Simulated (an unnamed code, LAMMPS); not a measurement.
# A ladder of settings on rapidly quenched Fe77P23 (at. %) (66 atoms), part 2 of 2

Aim: see how far forces, energy and pressure of rapidly quenched Fe77P23 (at. %) (66 atoms) move when the settings change, and what each change costs. A setting counts as converged where the r.m.s. difference of forces stays under 1 % of the r.m.s. force.

unnamed code; Kohn-Sham DFT, PBE, PAW (set soft_2), plane waves.

The cell: 51 Fe and 15 P. The quench rate of 100 K/ps is many orders above laboratory rates. The starting topology of bonds comes from the classical model.

So far. Step 6 (Cutoff 250 eV): Forces differ from the reference by 305 meV/Å r.m.s., 52 % of their size; the energy by +2277 meV/atom and the pressure by +10 GPa. The magnetic state differs (moment 116.8 against 109.4 μB, single sites by up to 0.3 μB), so this needn't be the setting's effect alone. Step 7 (Γ point alone): Forces differ from the reference by 70 meV/Å r.m.s., 12 % of their size; the energy by +5.3 meV/atom and the pressure by -0.49 GPa.

### Step 9. What the reference run shows (continued)

Valence density in the bc plane at fractional x = 0.076, with atoms of Fe and P within 0.2 Å of it. It is the smooth field of the valence electrons, not physical close to the nuclei.

Ten steps, logarithmic in the rise over the least value, from '_' (0 e/Å³) to '@' (26 e/Å³), each cell a mean:
```
........________....::....__________..........____....
==::....________........__________..::::::::......::==
**==..____________......__________..::....::::..::==**
++--..____________......__________..::::..::::....--++
::....____________........________..::::::::::....::::
........__________........______............::::::....
............____....::....______..........::==**++--..
......::::....__....::::..____............::**%%##==..
..............__....::....................::++##**==..
______......................................--==--::..
..________..............::====--......................
--::..__..::--==::......==##%%##--..::::::::......::==
##==......--****==......++@@@@%%--..::::::......::**%%
@@**::....--++++--......--**##**::..............--##@@
##==........::::....__....::--::________........::++##
--....____........________________________........::--
..__________......______________________..::::::::....
....______..::::::..........__________..::::..::::::..
::--::....==####++::......::....______..::::__..::::::
****==::::++@@@@##--....::::::::..____..::::::::::::--
**##++::::++%%%%**--..::::....::::..____....::::..::--
====--....::====--....::::::..::::________________..::
........................::::::::..__________________..
........______..................______________________
```
Columns run along b (9.7 Å), rows up along c (9.7 Å). Atoms in or near the plane, at fractional coordinates: Fe at (0.26, 0.17), Fe at (0.52, 0.48), Fe at (0.98, 0.43), P at (0.83, 0.23), P at (0.51, 0.12), P at (0.74, 0.87).

The cell holds a total moment of 109 μB; no search proves this magnetic order the lowest. Within 0.4 eV of the Fermi level the largest share is Fe d (86 % of the projected weight).

### Step 10. Structure statistics

These statistics describe the geometry on which the runs were made.

Density 6.05 g/cm³, 13.78 Å³ an atom.

g(r), total and by pair (bins of 0.1 Å):

| r (Å) | total | Fe-Fe | Fe-P | P-P |
| --- | --- | --- | --- | --- |
| 2.05 | 0.00 | 0.00 | 0.00 | 0.00 |
| 2.15 | 0.28 | 0.12 | 0.60 | 0.00 |
| 2.25 | 1.11 | 0.66 | 2.05 | 0.00 |
| 2.35 | 3.00 | 2.62 | 4.10 | 0.00 |
| 2.45 | 3.65 | 3.88 | 3.78 | 0.00 |
| 2.55 | 2.82 | 3.34 | 2.34 | 0.00 |
| 2.65 | 2.13 | 3.10 | 0.80 | 0.00 |
| 2.75 | 1.50 | 2.21 | 0.51 | 0.00 |
| 2.85 | 1.07 | 1.65 | 0.23 | 0.00 |
| 2.95 | 0.84 | 1.35 | 0.00 | 0.73 |
| 3.05 | 0.61 | 1.02 | 0.00 | 0.00 |
| 3.15 | 0.30 | 0.34 | 0.00 | 1.94 |
| 3.25 | 0.28 | 0.05 | 0.09 | 4.27 |
| 3.35 | 0.30 | 0.05 | 0.09 | 4.59 |
| 3.45 | 0.20 | 0.00 | 0.40 | 1.10 |
| 3.55 | 0.63 | 0.26 | 0.68 | 4.62 |
| 3.65 | 0.72 | 0.38 | 1.14 | 1.93 |
| 3.75 | 0.90 | 0.24 | 1.81 | 2.28 |
| 3.85 | 1.30 | 0.86 | 2.17 | 0.44 |
| 3.95 | 1.03 | 0.97 | 1.28 | 0.00 |
| 4.05 | 1.13 | 1.02 | 1.32 | 1.17 |
| 4.15 | 1.44 | 1.68 | 1.26 | 0.00 |
| 4.25 | 1.25 | 1.42 | 1.05 | 0.71 |
| 4.35 | 1.37 | 1.59 | 1.05 | 1.02 |
| 4.45 | 0.89 | 1.07 | 0.62 | 0.64 |
| 4.55 | 1.17 | 1.21 | 1.23 | 0.31 |
| 4.65 | 1.03 | 0.88 | 1.40 | 0.29 |
| 4.75 | 0.99 | 0.74 | 1.42 | 0.85 |

Bonds by pair of elements; cutoffs follow the first minimum of g(r), held within bounds set by covalent radii, and pairs that aren't listed don't count as bonded:

| pair A-B | cutoff (Å) | bonds | mean length (Å) | spread (Å) | shortest (Å) | B about A | A about B |
| --- | --- | --- | --- | --- | --- | --- | --- |
| Fe-Fe | 3.38 | 253 | 2.66 | 0.231 | 2.19 | 9.92 | 9.92 |
| Fe-P | 3.08 | 90 | 2.44 | 0.144 | 2.18 | 1.76 | 6 |

How many atoms have how many bonded neighbours:

| element | mean | 4 | 5 | 6 | 7 | 8 | 9 | 10 | 11 | 12 | 13 | 14 |
| --- | --- | --- | --- | --- | --- | --- | --- | --- | --- | --- | --- | --- |
| Fe | 11.7 | 0 | 0 | 0 | 0 | 0 | 2 | 6 | 12 | 21 | 6 | 4 |
| P | 6 | 2 | 4 | 4 | 3 | 1 | 1 | 0 | 0 | 0 | 0 | 0 |

First main peaks of g(r), for some of the pairs, lie near 2.5 Å (Fe-Fe), 2.4 Å (Fe-P) and 3.3 Å (P-P). Counting bonds as in the table, 41 % of Fe atoms have 12 and 27 % of P atoms have 5 and as many 6 bonded neighbours.

Local excerpt of 12 atoms (numbers count through the whole input) about Fe9, which has 11 bonded neighbours where the commonest count for Fe is 12; x, y, z are measured from there.

| atom | x | y | z | distance (Å) | bonds | moment (μB) | Fx | Fy | Fz (eV/Å) |
| --- | --- | --- | --- | --- | --- | --- | --- | --- | --- |
| Fe9 | 0.00 | 0.00 | 0.00 | 0.00 | 11 | 2.46 | 1.17 | -0.48 | -0.17 |
| Fe45 | -1.90 | -1.15 | -0.76 | 2.35 | 14 | 2.32 | 0.05 | 0.38 | -0.56 |
| P62 | 2.28 | -0.90 | 0.04 | 2.45 | 7 | -0.10 | -0.24 | 0.78 | 0.69 |
| Fe31 | -0.34 | 2.30 | 0.84 | 2.47 | 12 | 2.19 | -1.27 | 0.49 | 0.11 |
| Fe34 | -1.82 | 1.41 | -0.96 | 2.49 | 11 | 2.54 | -0.30 | -0.33 | 0.25 |
| Fe39 | -1.86 | 0.27 | 1.72 | 2.55 | 12 | 2.70 | -0.03 | 1.12 | -0.34 |
| Fe43 | 1.97 | 1.59 | 0.38 | 2.56 | 10 | 2.12 | -0.55 | -1.36 | -0.35 |
| Fe16 | -0.95 | -1.98 | 1.40 | 2.60 | 11 | 2.59 | -0.11 | -0.14 | 0.84 |
| Fe24 | 0.52 | 2.06 | -1.60 | 2.66 | 10 | 2.20 | -0.01 | -0.70 | -0.36 |
| P57 | -0.12 | -1.46 | -2.29 | 2.72 | 6 | -0.08 | -0.46 | -0.54 | 0.47 |
| Fe40 | 0.70 | -2.70 | -0.22 | 2.80 | 14 | 2.37 | 0.69 | 0.51 | -0.05 |
| Fe35 | 0.91 | 1.28 | 2.66 | 3.09 | 13 | 2.10 | 0.05 | -0.58 | 0.70 |

The column of bonds counts only the pairs Fe-Fe within 3.38 Å, Fe-P within 3.08 Å; other neighbours, such as metal atoms beside each other in a compound, aren't counted, and periodic images can show an atom twice.

### Step 11. Summary of results

| Property | Result |
| --- | --- |
| free energy per atom | -3633.8260 eV/atom |
| pressure | -6.802 GPa |
| r.m.s. force component | 0.5922 eV/Å |
| wall time of the 5 DFT runs | 1.7 h |

Tightening the reference moves its forces by 0.068 % with a cutoff of 500 eV, within the tolerance. No finished run tests a denser k-mesh on its own, so convergence there is open, and in a cell without a clear gap sampling can be the largest error. Of the other numerical variants, support functions low (0.19 %) stays within 1 % of the reference. Cutoff 250 eV (52 %) changed the magnetic state too, but an energy error of 2277 meV/atom shows a basis that is too small in any case. Γ point alone (12 %) can't be judged, since the magnetic state or the way of reaching it differed too. At 66 atoms the run with support functions low takes roughly 1.4 times the time of plane waves (whose run also made extra analyses, so the like-for-like ratio is larger), in 64 SCF cycles against 47. Differences between support functions and plane waves include what basis error the plane-wave run still has.

429 levels are partly filled, by over 2 % (on the run's k-points): no clear gap opens at this level. Levels of broken or missing bonds inside a gap of the host would look the same. The cell holds a total moment of 109 μB; no search proves this magnetic order the lowest. Counting bonds as in the table, 41 % of Fe atoms have 12 and 27 % of P atoms have 5 and as many 6 bonded neighbours.

Caveats: In the spin-polarised runs the search for a state of lower energy was switched off. The force components of 0.59 eV/Å r.m.s. reflect the temperature of the frame as well as the gap between the generating potential and DFT. The run was spin polarised, started with 51 parallel moments, ending at 109.4 μB in the cell; that starting order needn't be the real material's, and it bears on forces, charges and levels. The pressure of -6.8 GPa is that of one thermal frame, in which the classical model's bond lengths enter as well as the volume, without the kinetic term.

Measured cost of this study's runs, whether or not they are used above (Fe17P5, 66 atoms), on shared hosts:

| program | run | level | k-mesh | cutoff | hardware | wall time |
| --- | --- | --- | --- | --- | --- | --- |
| unnamed code | SCF and DOS | PBE, spin-polarised | 2×2×2 | 420 eV | 4 threads of Arm Neoverse V1 | 24 min |
| unnamed code | SCF | PBE, low-accuracy support functions, spin-polarised | 2×2×2 | 420 eV | 4 threads of Arm Neoverse V1 | 33 min |
| unnamed code | SCF and DOS | PBE, spin-polarised | 2×2×2 | 500 eV | 4 threads of Arm Neoverse V1 | 31 min |
| unnamed code | SCF and DOS (altered settings) | PBE, spin-polarised | 2×2×2 | 250 eV | 4 threads of Arm Neoverse V1 | 12 min |
| unnamed code | SCF and DOS (altered settings) | PBE, spin-polarised | 1×1×1 | 420 eV | 4 threads of Arm Neoverse V1 | 3.7 min |

[Logs are printed without paths, hosts, clocks, repeated set-up lines and the standing remarks that a program may print on its own settings, such as how far it seeks lower states.]

[Hosts, paths, dates, database ids (printed as entryN), source tags and the programs' standing remarks are cut or masked in the printed files.]
